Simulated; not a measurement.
## TiSe2 (1H sheet): how robust is the cRPA U?

What does U in TiSe2 (1H sheet) depend on besides the window?

Method: constrained RPA on PBE, plane waves, PAW.

Most raw output is cut from this account.

## (1) Set-up

The cell holds 3 atoms: 1 Ti and 2 Se. Its edges and angles: a = 3.493 Å, b = 3.493 Å, c = 30.368 Å, α = 90.0°, β = 90.0°, γ = 120.0°. Vacuum lies along c.

The structure was relaxed with PBE. The structure was generated from a model, not taken from a measurement. The runs that relaxed it are not among those shown. The program's search for lower electronic states was switched off, so nothing shows that the state found is the lowest. The default PAW set here is soft_2. Its files were made with PBE. The Coulomb interaction is cut off across the vacuum.

## (2) Base: Ti d, bands c1 to c5, 6×6×1 mesh, medium accuracy

Constrained RPA screens the interaction with every transition except those inside the target bands, which a later many-body model would treat itself.

File input.yaml:

```yaml
crystal:
  lattice:
    - [-3.02516124, 1.74657765, 0.0]
    - [0.0, -3.49315531, 0.0]
    - [0.0, 0.0, 30.36808379]
  atoms:
    - { symbol: Ti, position: [0.0, 0.0, 0.3120989803] }
    - { symbol: Se, position: [0.3333333333, 0.6666666667, 0.3654048264] }
    - { symbol: Se, position: [0.3333333333, 0.6666666667, 0.2587931342] }
  periodic: [true, true, false]
kpoints:
  mp_grid: { grid: [9, 9, 1] }
hamiltonian:
  xc: pbe
scf:
  occupations: { method: gaussian, width: 0.08 }
  n_extra_bands: 19
  max_iter: 150
  lower_state_search: "off"
output:
  crpa:
    kmesh: [6, 6, 1]
    target_bands: [c1, c5]
    projections: [{ species: Ti, l: d, shell: 3 }]
  local_orbitals:
    kmesh: [12, 12, 1]
    orbitals: [{ species: Ti, l: d, shell: 3 }]
    window: { bands: [c1, c5] }
    seedname: lo
```

Run with:

```console
dft run input.yaml --threads 8 --pin off --max-ram 14745MiB --backend cpu --events-out ev --progress --plain --runs-dir out
```

Elapsed: 2.9 min, on 8 threads of Arm Neoverse V1, shared host; peak memory 2.8 GiB; 22 min of CPU time.

Numbers from this step:

* U: 2.013 eV
* U prime (inter-orbital): 1.461 eV
* J: 0.2545 eV
* bare V: 12.20 eV
* bare J: 0.3849 eV
* stated bound on U: 0.003240 eV
* U over bare V: 0.1650
* electrons in the window: 0
* head of the constrained inverse dielectric matrix: 0.4122
* least eigenvalue of the projection's overlap: 0.4263
* target functions: 5
* bands in the sums: 54
* r.m.s. miss of the model bands: 0.001223 eV
* width of the target bands: 3.391 eV
* weight of the projected orbitals in the window: 0.6828

On the Ti d shell, screening brings the on-site interaction from 12.2 eV down to U = 2.01 eV.

## (3) Changed: 9×9×1 mesh

Edit input.yaml of step 2 so:

```diff
@@ -21,9 +21,4 @@
   crpa:
-    kmesh: [6, 6, 1]
+    kmesh: [9, 9, 1]
     target_bands: [c1, c5]
     projections: [{ species: Ti, l: d, shell: 3 }]
-  local_orbitals:
-    kmesh: [12, 12, 1]
-    orbitals: [{ species: Ti, l: d, shell: 3 }]
-    window: { bands: [c1, c5] }
-    seedname: lo
```

Elapsed: 9.1 min, on 8 threads; peak memory 3.2 GiB; 70 min of CPU time.

This step gave:

```yaml
u: 2.072 eV
u_prime_inter_orbital: 1.521 eV
j: 0.2542 eV
bare_v: 12.17 eV
bare_j: 0.3847 eV
stated_bound_on_u: 0.003301 eV
u_over_bare_v: 0.1702
electrons_in_the_window: 0
head_of_the_constrained_inverse_dielectric_matrix: 0.4381
least_eigenvalue_of_the_projection_s_overlap: 0.4263
target_functions: 5
bands_in_the_sums: 54
width_of_the_target_bands: 3.391 eV
weight_of_the_projected_orbitals_in_the_window: 0.6828
```

On the Ti d shell, screening brings the on-site interaction from 12.2 eV down to U = 2.07 eV.

## (4) Changed: 3×3×1 mesh

Edit input.yaml of step 3 so:

```diff
@@ -21,3 +21,3 @@
   crpa:
-    kmesh: [9, 9, 1]
+    kmesh: [3, 3, 1]
     target_bands: [c1, c5]
```

The job ended after 39 s (8 threads; peak memory 2.7 GiB).

This step gave:

* U: 1.852 eV
* U prime (inter-orbital): 1.308 eV
* J: 0.2457 eV
* bare V: 12.24 eV
* bare J: 0.3787 eV
* stated bound on U: 0.003565 eV
* U over bare V: 0.1513
* electrons in the window: 0
* head of the constrained inverse dielectric matrix: 0.3802
* least eigenvalue of the projection's overlap: 0.4263
* target functions: 5
* bands in the sums: 54
* width of the target bands: 3.391 eV
* weight of the projected orbitals in the window: 0.6828

On the Ti d shell, screening brings the on-site interaction from 12.2 eV down to U = 1.85 eV.

## (5) Changed: smooth pair densities

Edit input.yaml of step 4 so:

```diff
@@ -21,4 +21,5 @@
   crpa:
-    kmesh: [3, 3, 1]
+    kmesh: [6, 6, 1]
     target_bands: [c1, c5]
     projections: [{ species: Ti, l: d, shell: 3 }]
+    pair_densities: pseudo
```

The job ended after 2.6 min (8 threads; peak memory 2.6 GiB; 20 min of CPU time).

This step gave:

- U: 2.022 eV
- U prime (inter-orbital): 1.459 eV
- J: 0.2591 eV
- bare V: 12.20 eV
- bare J: 0.3849 eV
- stated bound on U: 0.002308 eV
- U over bare V: 0.1657
- electrons in the window: 0
- head of the constrained inverse dielectric matrix: 0.4123
- least eigenvalue of the projection's overlap: 0.4263
- target functions: 5
- bands in the sums: 54
- width of the target bands: 3.391 eV
- weight of the projected orbitals in the window: 0.6828

On the Ti d shell, screening brings the on-site interaction from 12.2 eV down to U = 2.02 eV.

## (6) Changed: sums over states

Edit input.yaml of step 5 so:

```diff
@@ -24,2 +24,4 @@
     projections: [{ species: Ti, l: d, shell: 3 }]
-    pair_densities: pseudo
+    accuracy: sum_over_states
+    n_empty_bands: 88
+    ecut_chi: 70
```

Run time: 18 s. Hardware: 8 threads; peak memory 1.9 GiB; 2.2 min of CPU time.

This variant gives U = 2.13 eV against 2.01 eV. It is a finite sum over empty states with no bound on its error and stays out of the table below.

## (7) Changed: a keyword of another program

Edit input.yaml of step 6 so:

```diff
@@ -24,4 +24,2 @@
     projections: [{ species: Ti, l: d, shell: 3 }]
-    accuracy: sum_over_states
-    n_empty_bands: 88
-    ecut_chi: 70
+    NCRPA_BANDS: 1
```

The job ended after 0.02 s (8 threads; peak memory 0.023 GiB).

The program refused the input before any cycle.

The program's message: “Error: YAML parse error: error: line 25 column 5: unknown field `NCRPA_BANDS`, expected one of accuracy, bounded_pairs, pair_densities, n_empty_bands, n_guard_bands, ecut_chi, kmesh, target_bands, pro …”

The fault put into this input: a keyword of another program.

## (8) Changed: PBEsol

This step: constrained RPA on PBEsol, plane waves, PAW.

Edit input.yaml of step 7 so:

```diff
@@ -13,3 +13,3 @@
 hamiltonian:
-  xc: pbe
+  xc: pbesol
 scf:
@@ -24,2 +24 @@
     projections: [{ species: Ti, l: d, shell: 3 }]
-    NCRPA_BANDS: 1
```

Run time: 2.8 min. Hardware: 8 threads; peak memory 2.9 GiB.

Numbers from this step:

- U: 1.950 eV
- U prime (inter-orbital): 1.403 eV
- J: 0.2518 eV
- bare V: 12.13 eV
- bare J: 0.3817 eV
- stated bound on U: 0.003076 eV
- U over bare V: 0.1608
- electrons in the window: 0
- head of the constrained inverse dielectric matrix: 0.3957
- least eigenvalue of the projection's overlap: 0.4229
- target functions: 5
- bands in the sums: 54
- width of the target bands: 3.467 eV
- weight of the projected orbitals in the window: 0.6817

On the Ti d shell, screening brings the on-site interaction from 12.1 eV down to U = 1.95 eV.

## (9) Changed: strain -1.5%

This step: constrained RPA on PBE, plane waves, PAW.

The cell differs from the one that the last finished run ended in (a 3.493 → 3.441 Å, b 3.493 → 3.441 Å).

Edit input.yaml of step 8 so:

```diff
@@ -2,4 +2,4 @@
   lattice:
-    - [-3.02516124, 1.74657765, 0.0]
-    - [0.0, -3.49315531, 0.0]
+    - [-2.9797838214, 1.7203789852, 0.0]
+    - [0.0, -3.4407579804, 0.0]
     - [0.0, 0.0, 30.36808379]
@@ -13,3 +13,3 @@
 hamiltonian:
-  xc: pbesol
+  xc: pbe
 scf:
@@ -24 +24,6 @@
     projections: [{ species: Ti, l: d, shell: 3 }]
+  local_orbitals:
+    kmesh: [12, 12, 1]
+    orbitals: [{ species: Ti, l: d, shell: 3 }]
+    window: { bands: [c1, c5] }
+    seedname: lo
```

The job ended after 2.5 min (8 threads; peak memory 2.9 GiB; 19 min of CPU time).

This step gave:

| Property | Result |
| --- | --- |
| U | 1.890 eV |
| U prime (inter-orbital) | 1.347 eV |
| J | 0.2511 eV |
| bare V | 12.08 eV |
| bare J | 0.3794 eV |
| stated bound on U | 0.002869 eV |
| U over bare V | 0.1565 |
| electrons in the window | 0 |
| head of the constrained inverse dielectric matrix | 0.3736 |
| least eigenvalue of the projection's overlap | 0.4121 |
| target functions | 5 |
| bands in the sums | 54 |
| r.m.s. miss of the model bands | 0.001670 eV |
| width of the target bands | 3.615 eV |
| weight of the projected orbitals in the window | 0.6764 |

On the Ti d shell, screening brings the on-site interaction from 12.1 eV down to U = 1.89 eV.

## (10) Side by side

Times are wall times on 8 threads of Arm Neoverse V1, shared host, good to a factor of about two.

| run | bare V (eV) | U (eV) | J (eV) | bound on U (eV) | width (eV) | time |
| --- | --- | --- | --- | --- | --- | --- |
| target window | 12.20 | 2.013 | 0.255 | 0.0032 | 3.39 | 2.9 min |
| 9×9×1 mesh | 12.17 | 2.072 | 0.254 | 0.0033 | 3.39 | 9.1 min |
| 3×3×1 mesh | 12.24 | 1.852 | 0.246 | 0.0036 | 3.39 | 39 s |
| smooth pair densities | 12.20 | 2.022 | 0.259 | 0.0023 | 3.39 | 2.6 min |
| PBEsol | 12.13 | 1.950 | 0.252 | 0.0031 | 3.47 | 2.8 min |
| strain -1.5% | 12.08 | 1.890 | 0.251 | 0.0029 | 3.62 | 2.5 min |

## (11) Results

```json
{"target window": "U 2.01 eV, J 0.25 eV", "9×9×1 mesh": "U 2.07 eV, J 0.25 eV", "3×3×1 mesh": "U 1.85 eV, J 0.25 eV", "smooth pair densities": "U 2.02 eV, J 0.26 eV", "PBEsol": "U 1.95 eV, J 0.25 eV", "strain -1.5%": "U 1.89 eV, J 0.25 eV"}
```

In words: 9×9×1 mesh moves U by +0.06 eV at 3.2 times the time. 3×3×1 mesh moves U by −0.16 eV at 0.22 times the time. Smooth pair densities moves U by +0.01 eV. PBEsol moves U by −0.06 eV. Strain -1.5% moves U by −0.12 eV. The printed bound covers the solver alone, not the mesh. The parent state is non-magnetic and the interaction static (zero frequency); U depends on the window and the orbitals, so it belongs to this model alone.

[Paths, hosts, dates, memory and timing lines, banners, echoed tables and standing remarks are left out of the program output.]

[Logs are printed without paths, hosts, clocks, repeated set-up lines and the standing remarks that a program may print on its own settings, such as how far it seeks lower states.]

[Runs of the session that timed out or met a known fault of the program may be left out.]

[Hosts, paths, dates, database ids (printed as entryN), source tags and the programs' standing remarks are cut or masked in the printed files.]
